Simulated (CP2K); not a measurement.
## Near-edge X-ray absorption of thietane by TDDFT

Wanted: line positions and strengths at the S L₂,₃ edge of thietane.

Main program and level: CP2K 2026.2; linear-response TDDFT with core-valence separation, all-electron GAPW.

## (1) The structure

Bond lengths: C1–C2 1.548 Å, C2–S3 1.824 Å, C1–C4 1.548 Å, S3–C4 1.824 Å, C1–H5 1.095 Å, C1–H6 1.099 Å, C2–H7 1.093 Å, C2–H8 1.095 Å, C4–H9 1.095 Å, C4–H10 1.093 Å. Angles: C1–C2–S3 89.3°, C1–C2–H7 114.6°, C1–C2–H8 114.2°, S3–C2–H7 115.6°, S3–C2–H8 113.4°, H7–C2–H8 108.8°, C2–C1–C4 92.5°, C2–C1–H5 114.8°, C2–C1–H6 113.6°, C4–C1–H5 114.8°, C4–C1–H6 113.6°, H5–C1–H6 107.3°, C2–S3–C4 75.6°, C1–C4–S3 89.3°.

## (2) Relaxing the start structure

The start structure is a rough guess, built from the bonding pattern.

File run.inp:

```
&GLOBAL
  PROJECT mol
  RUN_TYPE GEO_OPT
  PRINT_LEVEL LOW
  PREFERRED_DIAG_LIBRARY SCALAPACK
&END GLOBAL
&MOTION
  &GEO_OPT
    OPTIMIZER BFGS
    MAX_ITER 60
    MAX_FORCE 6.0E-4
    MAX_DR 6.0E-3
    RMS_DR 3.0E-3
  &END GEO_OPT
&END MOTION
&FORCE_EVAL
  &DFT
    BASIS_SET_FILE_NAME BASIS_MOLOPT_UZH
    POTENTIAL_FILE_NAME POTENTIAL_UZH
    CHARGE 0
    &MGRID
      CUTOFF 320
      REL_CUTOFF 40
    &END MGRID
    &SCF
      EPS_SCF 1.0E-6
      MAX_SCF 60
    &END SCF
    &XC
      &XC_FUNCTIONAL PBE
      &END XC_FUNCTIONAL
    &END XC
  &END DFT
  &SUBSYS
    &CELL
      ABC 12 12 12
      PERIODIC XYZ
    &END CELL
    &TOPOLOGY
      &CENTER_COORDINATES
      &END CENTER_COORDINATES
    &END TOPOLOGY
    &COORD
      C    -0.087700    0.378200   -0.637000
      C     1.148200   -0.125600    0.147000
      S     0.146300   -1.504200    0.796800
      C    -1.072100   -0.204500    0.405700
      H    -0.140600    1.464900   -0.760600
      H    -0.188200   -0.069000   -1.635700
      H     1.998500   -0.412100   -0.477800
      H     1.497900    0.562900    0.923600
      H    -1.281400    0.464300    1.247400
      H    -2.020900   -0.554800   -0.009400
    &END COORD
    &KIND C
      BASIS_SET TZV2P-MOLOPT-PBE-GTH-q4
      POTENTIAL GTH-PBE-q4
    &END KIND
    &KIND S
      BASIS_SET TZV2P-MOLOPT-PBE-GTH-q6
      POTENTIAL GTH-PBE-q6
    &END KIND
    &KIND H
      BASIS_SET TZV2P-MOLOPT-PBE-GTH-q1
      POTENTIAL GTH-PBE-q1
    &END KIND
  &END SUBSYS
&END FORCE_EVAL
```

Command:

```
> OMP_NUM_THREADS=2 cp2k.psmp -i run.inp -o run.out
```

Numbers of over 12 decimals in the logs are rounded to 6 here.

The program printed:

```text
 [... set-up and first SCF ...]
    13 DIIS/Diag.  0.80E-06    1.0     0.00000075       -30.8098153095 -3.13E-12
  *** SCF run converged in    13 steps ***
  Electronic density on regular grids:        -24.0000000001       -0.0000000001
  Core density on regular grids:               23.9999999980       -0.0000000020
  Total charge density on r-space grids:       -0.0000000021
  Total charge density g-space grids:          -0.0000000021
  Overlap energy of the core charge distribution:               1.69443e-06
[...]
Total charge density on r-space grids:       -0.0000000021
  Total charge density g-space grids:          -0.0000000021
  Overlap energy of the core charge distribution:               1.59862e-06
  Self energy of the core charge distribution:                -72.605904
  Core Hamiltonian energy:                                     20.884267
  Hartree energy:                                              30.535137
  Exchange-correlation energy:                                 -9.627261
  Total energy:                                               -30.813759
 ENERGY| Total FORCE_EVAL ( QS ) energy [hartree]            -30.813759
```

The job ended after 2.7 min (2 threads of Arm Neoverse V2, shared host; peak memory 1 GiB).

The optimisation converged. Bond lengths (Å): C1–C2 1.545, C1–C4 1.545, C2–S3 1.849, S3–C4 1.849, C–H 1.096 to 1.099.

## (3) S L₂,₃ edge, PBEh(45%), aug-cc-pVDZ

One atom of each bonding pattern is excited: S3 (bonded to 2 C).

File run.inp:

```
&GLOBAL
  PROJECT mol
  RUN_TYPE ENERGY
  PRINT_LEVEL LOW
  PREFERRED_DIAG_LIBRARY SCALAPACK
&END GLOBAL
&FORCE_EVAL
  &DFT
    BASIS_SET_FILE_NAME EMSL_BASIS_SETS
    POTENTIAL_FILE_NAME POTENTIAL
    AUTO_BASIS RI_XAS MEDIUM
    CHARGE 0
    &MGRID
      CUTOFF 300
      REL_CUTOFF 50
      NGRIDS 5
    &END MGRID
    &QS
      METHOD GAPW
    &END QS
    &POISSON
      PERIODIC NONE
      PSOLVER WAVELET
    &END POISSON
    &SCF
      SCF_GUESS ATOMIC
      EPS_SCF 1.0E-07
      MAX_SCF 60
    &END SCF
    &RELATIVISTIC
      METHOD ZORA
      ZORA_TYPE MP
      TRANSFORMATION ATOM
    &END RELATIVISTIC
    &XC
      &XC_FUNCTIONAL
        &HYB_GGA_XC_PBEH
          _BETA 0.45
        &END HYB_GGA_XC_PBEH
      &END XC_FUNCTIONAL
      &HF
        FRACTION 0.45
        &MEMORY
          MAX_MEMORY 3600
        &END MEMORY
      &END HF
    &END XC
    &XAS_TDP
      &DONOR_STATES
        DEFINE_EXCITED BY_INDEX
        ATOM_LIST 3
        STATE_TYPES 2p
        N_SEARCH 8
        LOCALIZE
      &END DONOR_STATES
      TAMM_DANCOFF T
      N_EXCITED 16
      EXCITATIONS RCS_SINGLET
      EXCITATIONS RCS_TRIPLET
      SOC
      GRID S 150 200
      &KERNEL
        RI_REGION 3
        &XC_FUNCTIONAL
          &HYB_GGA_XC_PBEH
            _BETA 0.45
          &END HYB_GGA_XC_PBEH
        &END XC_FUNCTIONAL
        &EXACT_EXCHANGE
          FRACTION 0.45
        &END EXACT_EXCHANGE
      &END KERNEL
    &END XAS_TDP
    &LOCALIZE
    &END LOCALIZE
  &END DFT
  &SUBSYS
    &CELL
      ABC 12 12 12
      PERIODIC NONE
    &END CELL
    &TOPOLOGY
      &CENTER_COORDINATES
      &END CENTER_COORDINATES
    &END TOPOLOGY
    &COORD
      C    -0.081858    0.433739   -0.582121
      C     1.176997   -0.136019    0.108621
      S     0.161777   -1.411319    0.982044
      C    -1.109226   -0.213821    0.373198
      H    -0.127318    1.530186   -0.648653
      H    -0.185539    0.023877   -1.594347
      H     1.949347   -0.551427   -0.548399
      H     1.639705    0.557830    0.822628
      H    -1.442200    0.452526    1.179743
      H    -1.981685   -0.685573   -0.092716
    &END COORD
    &KIND C
      BASIS_SET aug-cc-pVDZ
      POTENTIAL ALL
    &END KIND
    &KIND S
      BASIS_SET aug-cc-pVDZ
      POTENTIAL ALL
    &END KIND
    &KIND H
      BASIS_SET aug-cc-pVDZ
      POTENTIAL ALL
    &END KIND
  &END SUBSYS
&END FORCE_EVAL
```

The program printed:

```text
[banner, memory and clock lines left out]
 [... set-up lines ...]
 [... banner ...]
 TOTAL NUMBERS AND MAXIMUM NUMBERS
  Total number of            - Atomic kinds:                                   3
                             - Atoms:                                         10
                             - Shell sets:                                    62
                             - Shells:                                        68
                             - Primitive Cartesian functions:                117
                             - Cartesian basis functions:                    158
                             - Spherical basis functions:                    150
  Maximum angular momentum of the orbital basis functions:                     2
 SCF PARAMETERS         Density guess:                                    ATOMIC
                        max_scf:                                              60
                        max_scf_history:                                       0
                        max_diis:                                              4
                        eps_scf:                                        1.00E-07
                        eps_scf_history:                                0.00E+00
                        eps_diis:                                       1.00E-01
                        eps_eigval:                                     1.00E-05
                        level_shift [a.u.]:                             0.000000
                        Mixing method:                           DIRECT_P_MIXING
                        No outer SCF
 Extrapolation method: initial_guess
 Number of electrons:                                                         40
 Number of occupied orbitals:                                                 20
 Number of molecular orbitals:                                                20
 Number of orbital functions:                                                150
 Number of independent orbital functions:                                    150
 SCF WAVEFUNCTION OPTIMIZATION
  Step     Update method      Time    Convergence         Total energy    Change
     1 P_Mix/Diag. 0.40E+00    8.0     0.65997513      -518.4889659827 -5.18E+02
     2 P_Mix/Diag. 0.40E+00    1.9     0.39530974      -517.9266882536  5.62E-01
     3 P_Mix/Diag. 0.40E+00    1.9     0.25261916      -517.6871482901  2.40E-01
     4 P_Mix/Diag. 0.40E+00    1.8     0.15781431      -517.5800903832  1.07E-01
     5 P_Mix/Diag. 0.40E+00    1.8     0.09650341      -517.5294016766  5.07E-02
     6 DIIS/Diag.  0.38E-02    1.8     0.05524912      -517.5039925631  2.54E-02
     7 DIIS/Diag.  0.26E-03    1.8     0.00207025      -517.4732663155  3.07E-02
     8 DIIS/Diag.  0.15E-03    1.8     0.00029980      -517.4732668484 -5.33E-07
     9 DIIS/Diag.  0.73E-04    1.8     0.00015782      -517.4732668845 -3.61E-08
    10 DIIS/Diag.  0.89E-05    1.8     0.00001074      -517.4732669040 -1.95E-08
    11 DIIS/Diag.  0.26E-05    1.9     0.00000243      -517.4732669042 -1.75E-10
    12 DIIS/Diag.  0.16E-05    1.8     0.00000087      -517.4732669042 -1.75E-11
    13 DIIS/Diag.  0.54E-06    1.8     0.00000042      -517.4732669042 -3.52E-12
    14 DIIS/Diag.  0.17E-06    1.8     0.00000014      -517.4732669042  0.00E+00
    15 DIIS/Diag.  0.42E-07    1.8     0.00000003      -517.4732669042 -3.41E-13
  *** SCF run converged in    15 steps ***
  Electronic density on regular grids:        -27.4447403970       12.5552596030
  Core density on regular grids:               40.0000000000       -0.0000000000
  Hard and soft densities (Lebedev):         -149.6376298009     -137.0823701156
  Total Rho_soft + Rho1_hard - Rho1_soft      -40.0000000824
  Total charge density (r-space):              -0.0000000824
  Total Rho_soft + Rho0_soft (g-space):         0.0000000438
  Overlap energy of the core charge distribution:               4.44954e-06
  Self energy of the core charge distribution:               -267.744576
  Core Hamiltonian energy:                                   -249.002618
  Hartree energy:                                              84.701204
  Exchange-correlation energy:                                 -7.488393
  Hartree-Fock Exchange energy:                               -19.216290
  GAPW| Exc from hard and soft atomic rho1:                   -17.271501
  GAPW| local Eh = 1 center integrals:                        -41.451098
  Total energy:                                              -517.473267
  !===========================================================================!
  !                              XAS TDP                                      !
  !    Starting TDDFPT driven X-rays absorption spectroscopy calculations     !
  !===========================================================================!
  # Create and initialize the XAS_TDP environment
 LOCALIZE| The spread relative to a set of orbitals is computed
 LOCALIZE| Orbitals to be localized: Those with index between          1 and        8
 LOCALIZE| Spread defined by the Berry phase operator
 LOCALIZE| Optimal unitary transformation generated by Jacobi algorithm
  XAS_TDP| Reference calculation: Restricted Closed-Shell Kohn-Sham
  XAS_TDP| Tamm-Dancoff Approximation (TDA): On
  XAS_TDP| Transition Dipole Representation: VELOCITY
  XAS_TDP| EPS_PGF_XAS: 1.0E-05 (= EPS_PGF_ORB)
  XAS_TDP| EPS_FILTER: 1.0E-10
  XAS_TDP| Radial Grid(s) Info: Kind,  na,  nr
                                   S, 150, 200
  XAS_TDP| RI Region's Radius:  3.00 Ang
  XAS_TDP| XC Kernel Functional(s) used for the kernel:
 [... set-up lines ...]
  XAS_TDP| Exact Exchange Kernel: Yes
  EXACT_EXCHANGE| Scale: 0.450
  EXACT_EXCHANGE| Potential : Coulomb
  EXACT_EXCHANGE| EPS_SCREENING: 1.0E-08
  XAS_TDP| Overlap matrix occupation:  1.00
  # Localizing core orbitals for better identification
    Spread Functional     sum_in -w_i ln(|z_in|^2)    sum_in w_i(1-|z_in|^2)
                          sum_in w_i(1-|z_in|^2)/n
    Initial Spread (Berry) :                 6.2102823125        5.7743245420
                                             0.7217905678
    Localization by iterative Jacobi rotation
    Localization  for spin   1 converged in   7936 iterations
    Spread Functional     sum_in -w_i ln(|z_in|^2)    sum_in w_i(1-|z_in|^2)
                          sum_in w_i(1-|z_in|^2)/n
    Total Spread (Berry) :                   1.1022198710        1.0998170173
                                             0.1374771272
  # Diagonalize localized MOs wrt the KS matrix in the subspace of each excited
    atom for better donor state identification.
  # Assign the relevant subset of the    8  lowest energy MOs to excited atoms
                    Associated    Associated        Distance to   MO spread (Ang^2)
  Spin  MO index    atom index     atom kind    MO center (Ang)   -w_i ln(|z_ij|^2)
     1         1             3             S          1.666E-06           3.554E-03
     1         5             3             S          2.147E-03           7.627E-02
     1         6             3             S          6.693E-05           6.824E-02
     1         7             3             S          1.924E-03           6.820E-02
     1         8             3             S          4.664E-05           6.803E-02
  # Integrating the xc kernel on the atomic grids ...
      Excited atom, natoms in RI_REGION:
                 3                    9
  # Computing the RI 3-center Coulomb integrals ...
  # Computing the RI 3-center Exchange integrals for batch    1(/   1) of 1 atoms of kind: S
  # Start of calculations for donor state of type 2p for atom   3 of kind S
    The following localized MO(s) have been associated with the donor state(s)
    based on the overlap with the components of a minimal STO basis:
                                             Spin   MO index     overlap(sum)
                                                1          6          1.43797
                                                1          7          1.43512
                                                1          8          1.13158
    The next best overlap for spin 1 is 0.00272 for MO with index    1
    Mulliken population analysis retricted to the associated MO(s) yields:
                                                  Spin  MO index     charge
                                                     1         6      1.000
                                                     1         7      1.001
                                                     1         8      1.000
    Calculations done:
    First singlet XAS excitation energy (eV):                162.946253
    First triplet XAS excitation energy (eV):                162.773977
    First SOC XAS excitation energy (eV):                    162.407775
  !===========================================================================!
  !     End of TDDFPT driven X-rays absorption spectroscopy calculations      !
  !===========================================================================!
 ENERGY| Total FORCE_EVAL ( QS ) energy [hartree]           -517.473267
```

It took 41 s on 2 threads; peak memory 1.4 GiB; 69 s of CPU time.

150 basis functions. The leading line of an atom is its first one with 35 % of the strongest within 2.5 eV of its lowest line over the strength cut. The first lines with a strength over 0.0003, states within 0.01 eV together:

```csv
atom,energy (eV),states,"strength, one atom"
S3 (bonded to 2 C),162.59,1,0.0013
,162.87,1,0.0011
,163.68,1,0.0011
,163.97,1,0.0026
,164.35,1,0.0019
,164.47,1,0.0054
,164.51,1,0.0014
```

Broadened with Gaussians of full width 0.5 eV, alike atoms added (oscillator strength per eV; rows of zeros left out):

| E (eV) | sum |
| --- | --- |
| 162.25 | 0.001 |
| 162.50 | 0.003 |
| 162.75 | 0.004 |
| 163.00 | 0.002 |
| 163.25 | 0.001 |
| 163.50 | 0.002 |
| 163.75 | 0.005 |
| 164.00 | 0.007 |
| 164.25 | 0.013 |
| 164.50 | 0.017 |
| 164.75 | 0.008 |
| 165.00 | 0.002 |
| 165.25 | 0.005 |
| 165.50 | 0.013 |
| 165.75 | 0.011 |
| 166.00 | 0.004 |
| 166.25 | 0.002 |
| 166.50 | 0.003 |
| 166.75 | 0.002 |
| 167.00 | 0.002 |
| 167.25 | 0.002 |
| 167.50 | 0.002 |
| 167.75 | 0.002 |
| 168.00 | 0.004 |
| 168.25 | 0.007 |
| 168.50 | 0.006 |
| 168.75 | 0.003 |
| 169.00 | 0.002 |
| 169.25 | 0.003 |
| 169.50 | 0.003 |

## (4) GW2X correction, S L₂,₃ edge

Changed: GW2X switched on. The orbitals of the earlier run with this functional and basis are copied in, so most of the SCF is skipped.

Edit run.inp of step 3 so:

```diff
@@ -25,3 +25,3 @@
     &SCF
-      SCF_GUESS ATOMIC
+      SCF_GUESS RESTART
       EPS_SCF 1.0E-07
@@ -72,2 +72,4 @@
       &END KERNEL
+      &GW2X
+      &END GW2X
     &END XAS_TDP
```

The program printed:

```text
 [... SCF ...]
 Total energy:                                              -517.473267
 [...]
  # Start of calculations for donor state of type 2p for atom   3 of kind S
    The following localized MO(s) have been associated with the donor state(s)
    based on the overlap with the components of a minimal STO basis:
                                             Spin   MO index     overlap(sum)
                                                1          6          1.43797
                                                1          7          1.43512
                                                1          8          1.13158
    The next best overlap for spin 1 is 0.00272 for MO with index    1
    Mulliken population analysis retricted to the associated MO(s) yields:
                                                  Spin  MO index     charge
                                                     1         6      1.000
                                                     1         7      1.001
                                                     1         8      1.000
    - GW2X correction for donor MO with spin  1 and MO index    6:
                             iteration                convergence (eV)
                                     1                        9.087859
                                     2                        0.944626
                                     3                        0.004915
      Final GW2X shift for this donor MO (eV):   3.167332
    - GW2X correction for donor MO with spin  1 and MO index    7:
                             iteration                convergence (eV)
                                     1                        9.104470
[...]
Final GW2X shift for this donor MO (eV):   3.201376
    - GW2X correction for donor MO with spin  1 and MO index    8:
                             iteration                convergence (eV)
[...]
2                        0.964660
                                     3                        0.005135
      Final GW2X shift for this donor MO (eV):   3.251278
    Calculations done:
    First singlet XAS excitation energy (eV):                166.197525
    First triplet XAS excitation energy (eV):                165.941393
    First SOC XAS excitation energy (eV):                    165.603600
    Ionization potentials for XPS (GW2X + SOC):              171.252349
                                                             170.193837
                                                             170.102550
  !===========================================================================!
  !     End of TDDFPT driven X-rays absorption spectroscopy calculations      !
  !===========================================================================!
 ENERGY| Total FORCE_EVAL ( QS ) energy [hartree]           -516.199949
```

It took 17 s on 2 threads; peak memory 1.4 GiB.

The closing ENERGY line (-516.200 Ha) differs from the SCF total energy (-517.473 Ha); it is printed after the GW2X step and isn't used here.

The lowest line over the strength cut lies at 165.81 eV, against 162.59 eV (PBEh(45%), aug-cc-pVDZ).

Core ionisation energies at this level: S3 170.10/170.19/171.25 eV; the 2p½ level lies 1.10 eV above the 2p3/2 pair.

## (5) Another functional, S L₂,₃ edge

Changed: functional from PBEh(45%) to BHandHLYP.

Edit run.inp of step 3 so:

```diff
@@ -36,8 +36,7 @@
       &XC_FUNCTIONAL
-        &HYB_GGA_XC_PBEH
-          _BETA 0.45
-        &END HYB_GGA_XC_PBEH
+        &HYB_GGA_XC_BHANDHLYP
+        &END HYB_GGA_XC_BHANDHLYP
       &END XC_FUNCTIONAL
       &HF
-        FRACTION 0.45
+        FRACTION 0.5
         &MEMORY
@@ -64,8 +63,7 @@
         &XC_FUNCTIONAL
-          &HYB_GGA_XC_PBEH
-            _BETA 0.45
-          &END HYB_GGA_XC_PBEH
+          &HYB_GGA_XC_BHANDHLYP
+          &END HYB_GGA_XC_BHANDHLYP
         &END XC_FUNCTIONAL
         &EXACT_EXCHANGE
-          FRACTION 0.45
+          FRACTION 0.5
         &END EXACT_EXCHANGE
```

The program printed:

```text
 [... SCF ...]
 Total energy:                                              -517.623707
 [...]
  # Start of calculations for donor state of type 2p for atom   3 of kind S
    The following localized MO(s) have been associated with the donor state(s)
    based on the overlap with the components of a minimal STO basis:
                                             Spin   MO index     overlap(sum)
                                                1          6          1.43733
[...]
1         8      1.000
    Calculations done:
    First singlet XAS excitation energy (eV):                164.065252
    First triplet XAS excitation energy (eV):                163.889229
    First SOC XAS excitation energy (eV):                    163.528924
  !===========================================================================!
  !     End of TDDFPT driven X-rays absorption spectroscopy calculations      !
  !===========================================================================!
 ENERGY| Total FORCE_EVAL ( QS ) energy [hartree]           -517.623707
```

Wall time 41 s (2 threads); peak memory 1.4 GiB.

The lowest line over the strength cut lies at 163.70 eV, against 162.59 eV (PBEh(45%), aug-cc-pVDZ).

[end of part 1 of 2]

[Banner, clock and machine lines of the logs are left out without a mark of their own.]

[Logs are printed without paths, hosts, clocks, repeated set-up lines and the standing remarks that a program may print on its own settings, such as how far it seeks lower states.]

[Hosts, paths, dates, database ids (printed as entryN), source tags and the programs' standing remarks are cut or masked in the printed files.]
